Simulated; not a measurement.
# Tc of Au (Fm-3m) from its phonons

Wanted: λ, ω_log and Tc of Au (Fm-3m). The cell shown first is a relaxed one, from steps not shown here.

Method: DFT r2SCAN, scalar-relativistic, plane waves, PAW, in the first sound run; inputs show where later runs differ.

## Step 1: The cell after earlier relaxation steps

Symmetry: Fm-3m, No. 225, cubic system. Conventional cell: a = 4.127 Å, b = 4.127 Å, c = 4.127 Å, α = 90.00°, β = 90.00°, γ = 90.00°. Nearest to Au lie 12 Au at 2.92 Å.

## Step 2: Resistivity: r2SCAN at its own relaxed cell

The run that gives the couplings also evaluates McMillan's and Allen and Dynes's formulas and, where asked, the Eliashberg equations, over a range of μ*.

Input file input.yaml:

```yaml
crystal:
  lattice:
    - [0.0, 2.0632885754, 2.0632885754]
    - [2.0632885754, 0.0, 2.0632885754]
    - [2.0632885754, 2.0632885754, 0.0]
  atoms:
    - { symbol: Au, position: [0.0, 0.0, 0.0] }
kpoints:
  mp_grid: { grid: [12, 12, 12] }
hamiltonian:
  xc: r2scan
scf:
  occupations: { method: methfessel_paxton, width: 0.2 }
output:
  eigenvalues: true
phonons:
  method: dfpt
  qmesh: [4, 4, 4]
  temperatures: { t_max: 1000, t_step: 50 }
  qpath:
    path:
      - [[0.0, 0.0, 0.0], [0.5, 0.0, 0.5], [0.625, 0.25, 0.625]]
      - [[0.375, 0.375, 0.75], [0.0, 0.0, 0.0], [0.5, 0.5, 0.5], [0.5, 0.25, 0.75], [0.5, 0.0, 0.5]]
    npoints: 10
  electrical_resistivity:
    mesh: [16, 16, 16]
    temperatures: [20.0, 50.0, 80.0, 100.0, 150.0, 200.0, 273.0, 300.0, 400.0, 500.0, 600.0, 800.0]
  superconductivity: { mesh: [16, 16, 16] }
```

Run with:

```console
$ dft run input.yaml --threads 4 --pin off --max-ram 12288MiB --backend cpu --events-out ev --progress --plain --runs-dir out
```

Numbers of over 12 decimals in the logs are rounded to 6 here.

Output:

```text
Engine: dft, aarch64-unknown-linux-gnu
Pseudopotentials: kind: paw
Pseudopotential: Au, paw, valence charge 19, recommended cutoff 500 eV (meta_gga), Au.paw
Functional definition: r2SCAN
  parameter k0 = 0.174
  parameter k1 = 0.065
  parameter a1 = 4.9479
  exchange = r2scan_x(k0 = k0, k1 = k1, a1 = a1)
  correlation = r2scan_c
Crystal: 1 atoms, lattice volume = 17.567 Å³
Basis set: ecut = 500 eV, 459 PW (Γ), exchange–correlation on 120×120×120 points (125 copies of the dense FFT grid, shifted against one another)
Bands: 14, of which v1, the nominal top of the filled ones, is band 10 counted from 1 (9 counted from 0)
Symmetry: 48 space group operations
k-points: 163 of 1728 (irreducible under 8 space group operations, time reversal used)
Non-local potential: Au, projectors of the file, l = 0: 3, l = 1: 2, l = 2: 2, l = 3: 1
PAW form: soft (Blöchl's): semilocal exchange-correlation on the pseudo side does not see the compensation charge
PAW frozen core: Au, regenerated for the run's functional (the file was generated under x = pbe(κ = 0.804, μ = 0.219515), c = pbe(β = 0.066725))
PAW one-centre angular grid: Au, 590 points (default); XC on 160 Gauss nodes
Initial density: superposition of atomic densities (neutral atoms: chi_scale 0, normalization atom), corrected by the library's trained network
Initial wavefunctions: pseudopotential atomic-orbital guess
Functional: x = r2scan, c = r2scan; τ floored in thin density (d = 2e-4 eV/Å³)
SCF iter   1: F=—  HF=-13163.506863 eV  |F-HF|=—  |Δ(HF+E_count)|=         —  Δρ=1.51e-2  dr2=4.13e-2  dr2_τ=2.99e-3  ethr=1.77e-3  ⟨swp⟩=4.3  Hψ=11416  notcnv=0
preconditioner: auto → none  [insulator: Δε(μ)=0.216 eV  Ē_g=16.574 eV  σ=0.200 eV  W_gap=0.78  n_scr=8 (ndim 8)  ℏωp=29.4 eV  f_vac=0.000  D(μ)=0.33/eV (n_scr^D=0)  ε∞_Penn≈4.1]
SCF iter   2: F=—  HF=-13163.498661 eV  |F-HF|=—  |Δ(HF+E_count)|=   8.20e-3  S|Δr|=    0.00e0  Δρ=5.67e-3  dr2=3.04e-3  dr2_τ=2.39e-3  ethr=2.17e-4  ⟨swp⟩=2.4  Hψ=4345  notcnv=0
SCF iter   3: F=—  HF=-13163.498236 eV  |F-HF|=—  |Δ(HF+E_count)|=   4.25e-4  S|Δr|=    0.00e0  Δρ=2.21e-3  dr2=3.04e-4  dr2_τ=4.36e-5  ethr=1.60e-5  ⟨swp⟩=2.3  Hψ=3295  notcnv=0
SCF iter   4: F=—  HF=-13163.498273 eV  |F-HF|=—  |Δ(HF+E_count)|=   3.72e-5  S|Δr|=    0.00e0  Δρ=1.29e-4  dr2=1.14e-6  dr2_τ=2.59e-7  ethr=1.60e-6  ⟨swp⟩=2.9  Hψ=3211  notcnv=0
SCF iter   5: F=—  HF=-13163.498277 eV  |F-HF|=—  |Δ(HF+E_count)|=   4.02e-6  S|Δr|=    0.00e0  Δρ=3.82e-5  dr2=1.15e-7  dr2_τ=1.77e-8  ethr=5.99e-9  ⟨swp⟩=2.0  Hψ=3112  notcnv=0
SCF iter   6: F=—  HF=-13163.498277 eV  |F-HF|=—  |Δ(HF+E_count)|=   7.00e-8  S|Δr|=    0.00e0  Δρ=2.11e-6  dr2=6.63e-10  dr2_τ=2.40e-11  ethr=6.06e-10  ⟨swp⟩=2.0  Hψ=3112  notcnv=0
SCF iter   7: F=-13163.498277 eV  HF=-13163.498277 eV  |F-HF|=1.82e-11  |Δ(HF+E_count)|=  7.28e-10  S|Δr|=    0.00e0  Δρ=2.32e-7  dr2=2.86e-12  dr2_τ=1.44e-12  ethr=1.00e-12  ⟨swp⟩=5.6  Hψ=11812  notcnv=0
SCF 1 converged in 7 iterations: F = -13163.498277 eV  dr2 = 2.86e-12
  greatest PAW one-centre occupation: 1.003 electrons in one spin orbital (limit 2), on the Au atom at site 0 (counted from 0), in its partial waves of l = 0
DFPT response loops at Γ: preconditioner auto → Kerker (q_TF=auto, 2.764 Å⁻¹) (partly filled bands, converged f_vac=0.000); β = 1.00, the filter's whole step (`scf.mixing.beta` (0.50) is not read by the response loops under this deck's `scf.mixing.preconditioner`; to damp them name `kerker` or `kerker_dos`, under which they read `scf.mixing.beta`, and type it under 1.00, their step now; both keys bind the ground state too); Broyden in place of MSR1
NSCF: frozen V_eff on 72 k-points
NSCF: frozen V_eff on 1872 k-points
DFPT response loops at q = (0, 0, 0.25) (fractional): mixed as the last ones told, above
NSCF: frozen V_eff on 952 k-points
DFPT response loops at q = (0, 0, -0.5) (fractional): mixed as the last ones told, above
NSCF: frozen V_eff on 1020 k-points
DFPT response loops at q = (0, 0.25, 0.25) (fractional): mixed as the last ones told, above
NSCF: frozen V_eff on 3456 k-points
DFPT response loops at q = (0, 0.25, -0.5) (fractional): mixed as the last ones told, above
NSCF: frozen V_eff on 1872 k-points
DFPT response loops at q = (0, 0.25, -0.25) (fractional): mixed as the last ones told, above
NSCF: frozen V_eff on 560 k-points
DFPT response loops at q = (0, -0.5, -0.5) (fractional): mixed as the last ones told, above
NSCF: frozen V_eff on 1020 k-points
DFPT response loops at q = (0.25, -0.5, -0.25) (fractional): mixed as the last ones told, above
k-points: 72 of 1728
SCF iter   1: F=—  HF=-13163.506843 eV  |F-HF|=—  |Δ(HF+E_count)|=         —  Δρ=1.51e-2  dr2=4.13e-2  dr2_τ=2.99e-3  ethr=1.77e-3  ⟨swp⟩=4.3  Hψ=5035  notcnv=0
SCF iter   2: F=—  HF=-13163.498654 eV  |F-HF|=—  |Δ(HF+E_count)|=   8.19e-3  S|Δr|=    0.00e0  Δρ=5.67e-3  dr2=3.04e-3  dr2_τ=2.39e-3  ethr=2.17e-4  ⟨swp⟩=2.4  Hψ=1919  notcnv=0
SCF iter   3: F=—  HF=-13163.498232 eV  |F-HF|=—  |Δ(HF+E_count)|=   4.22e-4  S|Δr|=    0.00e0  Δρ=2.21e-3  dr2=3.05e-4  dr2_τ=4.35e-5  ethr=1.60e-5  ⟨swp⟩=2.2  Hψ=1453  notcnv=0
SCF iter   4: F=—  HF=-13163.498267 eV  |F-HF|=—  |Δ(HF+E_count)|=   3.57e-5  S|Δr|=    0.00e0  Δρ=1.30e-4  dr2=1.16e-6  dr2_τ=2.59e-7  ethr=1.60e-6  ⟨swp⟩=2.9  Hψ=1448  notcnv=0
SCF iter   5: F=—  HF=-13163.498277 eV  |F-HF|=—  |Δ(HF+E_count)|=   1.01e-5  S|Δr|=    0.00e0  Δρ=3.83e-5  dr2=1.16e-7  dr2_τ=1.76e-8  ethr=6.13e-9  ⟨swp⟩=2.0  Hψ=1380  notcnv=0
SCF iter   6: F=—  HF=-13163.498277 eV  |F-HF|=—  |Δ(HF+E_count)|=   7.02e-8  S|Δr|=    0.00e0  Δρ=2.13e-6  dr2=6.73e-10  dr2_τ=2.49e-11  ethr=6.10e-10  ⟨swp⟩=2.0  Hψ=1381  notcnv=0
SCF iter   7: F=-13163.498277 eV  HF=-13163.498277 eV  |F-HF|=1.46e-11  |Δ(HF+E_count)|=  7.40e-10  S|Δr|=    0.00e0  Δρ=2.34e-7  dr2=3.01e-12  dr2_τ=1.43e-12  ethr=1.00e-12  ⟨swp⟩=2.0  Hψ=3110  notcnv=0
SCF 2 converged in 7 iterations: F = -13163.498277 eV  dr2 = 3.01e-12
NSCF: frozen V_eff on 72 k-points
NSCF: frozen V_eff on 145 k-points
[...]
SCF converged after 7 iterations
Stability not checked: this state was not tested for a lower state beside it, because cold or Methfessel-Paxton smearing, or corrected tetrahedra, fill the levels in a way that the test cannot read (fill_not_monotonic; see scf.lower_state_search)
Free energy (F): -13163.498277 eV
Harris-Foulkes:  -13163.498277 eV  (|F-HF|=1.82e-11)
Internal energy: -13163.498856 eV  (E = F + TS)
E sigma→0 (E₀):  -13163.498422 eV
Entropy (-TS):   0.000578 eV (0.578 meV/atom)
Fermi energy:    19.620055 eV
--- Per-component energies (eV) ---
  E_band       = -239.284059
  E_kinetic    = 605.274362
[...]
mean free path at 20 K (of a tensor a third of its trace): 4043 nm by what each carries, 3234 by the Fermi surface alone
  Hall coefficient in a weak field at 20 K (a third of the trace): -9.578e-11 m³/C (as a tensor it moves by 0.1 % between the two finest meshes); by each state's relaxation time: -9.261e-11 m³/C; by a constant relaxation time: -8.638e-11 m³/C
  mean free path at 50 K (of a tensor a third of its trace): 291 nm by what each carries, 266 by the Fermi surface alone
  Hall coefficient in a weak field at 50 K (a third of the trace): -8.722e-11 m³/C (as a tensor it moves by 0.0 % between the two finest meshes); by each state's relaxation time: -8.303e-11 m³/C; by a constant relaxation time: -8.616e-11 m³/C
  mean free path at 80 K (of a tensor a third of its trace): 135 nm by what each carries, 128 by the Fermi surface alone
  Hall coefficient in a weak field at 80 K (a third of the trace): -8.286e-11 m³/C (as a tensor it moves by 1.2 % between the two finest meshes); by each state's relaxation time: -8.080e-11 m³/C; by a constant relaxation time: -8.603e-11 m³/C
  mean free path at 100 K (of a tensor a third of its trace): 101 nm by what each carries, 96.5 by the Fermi surface alone
  Hall coefficient in a weak field at 100 K (a third of the trace): -8.197e-11 m³/C (as a tensor it moves by 1.5 % between the two finest meshes); by each state's relaxation time: -8.030e-11 m³/C; by a constant relaxation time: -8.595e-11 m³/C
  mean free path at 150 K (of a tensor a third of its trace): 62.8 nm by what each carries, 60.6 by the Fermi surface alone
  Hall coefficient in a weak field at 150 K (a third of the trace): -8.124e-11 m³/C (as a tensor it moves by 1.8 % between the two finest meshes); by each state's relaxation time: -7.992e-11 m³/C; by a constant relaxation time: -8.580e-11 m³/C
  mean free path at 200 K (of a tensor a third of its trace): 46.1 nm by what each carries, 44.5 by the Fermi surface alone
  Hall coefficient in a weak field at 200 K (a third of the trace): -8.103e-11 m³/C (as a tensor it moves by 1.8 % between the two finest meshes); by each state's relaxation time: -7.982e-11 m³/C; by a constant relaxation time: -8.572e-11 m³/C
  mean free path at 273 K (of a tensor a third of its trace): 33.3 nm by what each carries, 32.2 by the Fermi surface alone
  Hall coefficient in a weak field at 273 K (a third of the trace): -8.095e-11 m³/C (as a tensor it moves by 1.8 % between the two finest meshes); by each state's relaxation time: -7.979e-11 m³/C; by a constant relaxation time: -8.567e-11 m³/C
  mean free path at 300 K (of a tensor a third of its trace): 30.2 nm by what each carries, 29.2 by the Fermi surface alone
  Hall coefficient in a weak field at 300 K (a third of the trace): -8.095e-11 m³/C (as a tensor it moves by 1.8 % between the two finest meshes); by each state's relaxation time: -7.979e-11 m³/C; by a constant relaxation time: -8.567e-11 m³/C
  mean free path at 400 K (of a tensor a third of its trace): 22.5 nm by what each carries, 21.8 by the Fermi surface alone
  Hall coefficient in a weak field at 400 K (a third of the trace): -8.099e-11 m³/C (as a tensor it moves by 1.7 % between the two finest meshes); by each state's relaxation time: -7.982e-11 m³/C; by a constant relaxation time: -8.567e-11 m³/C
  mean free path at 500 K (of a tensor a third of its trace): 18.0 nm by what each carries, 17.4 by the Fermi surface alone
  Hall coefficient in a weak field at 500 K (a third of the trace): -8.107e-11 m³/C (as a tensor it moves by 1.6 % between the two finest meshes); by each state's relaxation time: -7.987e-11 m³/C; by a constant relaxation time: -8.568e-11 m³/C
  mean free path at 600 K (of a tensor a third of its trace): 15.0 nm by what each carries, 14.4 by the Fermi surface alone
  Hall coefficient in a weak field at 600 K (a third of the trace): -8.117e-11 m³/C (as a tensor it moves by 1.5 % between the two finest meshes); by each state's relaxation time: -7.992e-11 m³/C; by a constant relaxation time: -8.570e-11 m³/C
  mean free path at 800 K (of a tensor a third of its trace): 11.2 nm by what each carries, 10.8 by the Fermi surface alone
  Hall coefficient in a weak field at 800 K (a third of the trace): -8.142e-11 m³/C (as a tensor it moves by 1.4 % between the two finest meshes); by each state's relaxation time: -8.006e-11 m³/C; by a constant relaxation time: -8.573e-11 m³/C
  the resistivity times a path that all electrons share, by the Fermi surface of the deck's mesh alone (a third of the trace): 8.517e-16 Ω·m²
  not converged in the mesh (λ; λ_tr; the resistivity at 20 K by 8.48 %; the resistivity at 50 K by 2.97 %; the resistivity at 80 K by 2.03 %): between neighbouring meshes, the two finest first, λ moves by 3.53 % and 10.94 %, λ_tr by 5.89 % and 14.62 % and the resistivity by up to 8.48 % and 4.23 %; an estimate, no bound, puts it up to 5.1e-7 % above the Boltzmann equation's exact value after up to 5 iterations (at most 30 are made, fewer where the estimate is under 1.0e-6 % of each spin channel's own resistivity)
  vibrations of 64 cells: unjudged by the run; compare a larger repeat
  the changes of the potential over all sites missed a rigid shift's by 0.00 % (the site terms' by 0.02 %, the kinetic term's by 0.05 %)
  at the force constants' own smearing the fine mesh and the k-points of their solves give squared frequencies that differ by 7.6 % of the larger at the most, at (0, 0.25, -0.5)
--- Superconductivity: potentials and phonons of a 4×4×4 supercell ---
           mesh         λ    ħω_log (meV)  μ* declared at (meV)
       16×16×16    0.2110           8.381                9.885
          8×8×8    0.2184           8.321                9.751
          4×4×4    0.2423           8.273                9.644
  λ by the species' shares of the modes' patterns: Au 0.2110
  with the Fermi level up to 17.6 meV (the hardest mode) off, states and modes as they are: density of states 0.1357 to 0.1358 /eV of one spin and cell, λ 0.2101 to 0.2120
  transition temperature on the deck's mesh (K), isotropic and anisotropic, restricted to the Fermi surface (FSR) and over the full bandwidth (FBW), and the last with the density of states resolved in a narrower window:
        μ*   McMillan   Allen–Dynes      iso. FSR      iso. FBW    aniso. FSR    aniso. FBW  narrow window
      0.08      0.002         0.002    none_found    none_found    none_found    none_found     none_found
      0.10      0.000         0.000    none_found    none_found    none_found    none_found     none_found
      0.12      0.000         0.000    none_found    none_found    none_found    none_found     none_found
      0.13      0.000         0.000    none_found    none_found    none_found    none_found     none_found
      0.14      0.000         0.000    none_found    none_found    none_found    none_found     none_found
      0.16      0.000         0.000    none_found    none_found    none_found    none_found     none_found
      0.20          -             -    none_found    none_found    none_found    none_found     none_found
  none_found: no transition down to 0.1 K
  isotope coefficients −∂ln Tc/∂ln M under μ* = 0.13, the force constants as they are, of the isotropic transitions restricted to the Fermi surface and over the full bandwidth: Au - and -
  not converged in the mesh (λ): between neighbouring meshes, the two finest first, λ moves by 3.53 % and 10.94 % and the anisotropic transition temperature over the full bandwidth at μ* = 0.13 by nothing (neither mesh has one) and nothing (neither mesh has one); converged means that the two finest part by at most 2.00 % and 5.00 %
  vibrations of 64 cells: unjudged by the run; compare a larger repeat
  the changes of the potential over all sites missed a rigid shift's by 0.00 % (the site terms' by 0.02 %, the kinetic term's by 0.05 %)
  at the force constants' own smearing the fine mesh and the k-points of their solves give squared frequencies that differ by 7.6 % of the larger at the most, at (0, 0.25, -0.5)
```

Run time: 9 min. Hardware: 4 threads of Arm Neoverse V1, shared host; peak memory 5.4 GiB.

This step gave:

```yaml
volume_per_atom: 17.57 Å³
metallic_on_mesh: yes
gap_on_the_k_mesh: 0 eV
zero_point_energy: 0.01493 eV/cell
share_of_imaginary_modes_in_the_plain_interpolation_between_solved_wavevectors: 0
highest_frequency_solved_or_plainly_interpolated: 143.2 cm⁻¹
debye_temperature_second_moment: 160 K
resistivity_at_300_k: 2.917 μΩ cm
coupling_constant_lambda: 0.211
density_of_states_at_the_fermi_level: 0.1357 states/eV a spin and cell
log_mean_phonon_energy_omega_log: 8.381 meV
transport_coupling_constant_lambda_tr: 0.2128, 0.2128, 0.2128 (xx, yy, zz)
drude_plasma_energy: 9.123, 9.123, 9.123 eV (xx, yy, zz)
resistivity_times_mean_free_path: 8.517, 8.517, 8.517 × 10⁻¹⁶ Ω m² (xx, yy, zz)
second_moment_phonon_energy_omega: 9.885 meV
coupling_lambda_by_branch: 0.0785, 0.0921, 0.0404 (branches by rank of frequency)
```

An empty cell: under 1 mK by a formula, or no transition down to the floor of the Eliashberg search. Transition temperatures:

```csv
μ*,McMillan Tc (K),Allen–Dynes Tc (K)
0.08,0.00235,0.00236
0.1,-,-
0.12,-,-
0.13,-,-
0.14,-,-
0.16,-,-
0.2,-,-
```

(Part 1 of 2 ends here.)

[Logs are printed without paths, hosts, clocks, repeated set-up lines and the standing remarks that a program may print on its own settings, such as how far it seeks lower states.]

[Hosts, paths, dates, database ids (printed as entryN), source tags and the programs' standing remarks are cut or masked in the printed files.]
